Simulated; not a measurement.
Records of electronic-structure calculations.

### Y2NF2 monolayer: from the cell to its phonons

The cell holds 5 atoms: 1 N, 2 Y and 2 F. Its edges and angles: a = 3.464 Å, b = 3.464 Å, c = 33.200 Å, α = 90.0°, β = 90.0°, γ = 120.0°. Vacuum lies along c.

```xyz
5
Lattice="3.4638 0.0000 0.0000 -1.7319 2.9997 0.0000 0.0000 0.0000 33.2000" Properties=species:S:1:pos:R:3
N     0.0000    0.0000   10.0000
Y     0.0000    1.9998   11.3309
Y     1.7319    0.9999    8.6691
F     1.7319    0.9999   12.5810
F     0.0000    1.9998    7.4190
```

- method: DFT PBE, scalar-relativistic, plane waves, PAW; PAW set soft_1
- program: unnamed code
- settings of one run: cutoff 420 eV, 12×12×1 k-mesh, 6×6×1 q-mesh, Methfessel-Paxton occupations, smearing width 0.2 eV, PAW set soft 1
- cost: 5 runs, 15 min in all on 8 threads of Arm Neoverse V2, shared host (the runs of this entry)
- notes: Values taken over the cell’s volume include its vacuum. The program’s warnings: symmetry narrowed by fft grid. With no gap, or one that is small against the smearing, the frequencies hang on the k mesh and the smearing, most of all near Kohn anomalies. The phonon runs are without spin polarisation, although the cell has an odd electron count. In a sheet or slab the interpolated bending branch near Γ is rough, since the rotational sum rule isn’t imposed. The starting cell was built on a prototype and not taken from a measurement. These are harmonic frequencies at zero temperature: anharmonic shifts, linewidths and thermal expansion are left out.
- space group after relaxation (within 0.01 Å): P-3m1
- area per atom: 2.08 Å²
- electronic character: no gap on this mesh
- highest optical mode at the zone centre (no LO-TO term): 450 cm⁻¹
- lowest optical zone-centre mode: 125 cm⁻¹
- lowest mode on the q mesh (acoustic modes at Γ apart): 40.7 cm⁻¹
- highest frequency on the path or at a solved wavevector: 450 cm⁻¹
- zero-point energy per atom: 46.4 meV
- heat capacity at 300 K: 21.8 J/(mol atoms K)
- vibrational entropy at 300 K: 24.8 J/(mol atoms K)
- imaginary modes on the 6×6×1 q mesh: none

The structure is a minimum as far as tested: no mode is imaginary at the 7 irreducible wavevectors of the 6×6×1 mesh, and the softest away from the acoustic zeros lies at 41 cm⁻¹. The optical modes at Γ span 125 to 450 cm⁻¹.

[Logs are printed without paths, hosts, clocks, repeated set-up lines and the standing remarks that a program may print on its own settings, such as how far it seeks lower states.]

[Hosts, paths, dates, database ids (printed as entryN), source tags and the programs' standing remarks are cut or masked in the printed files.]
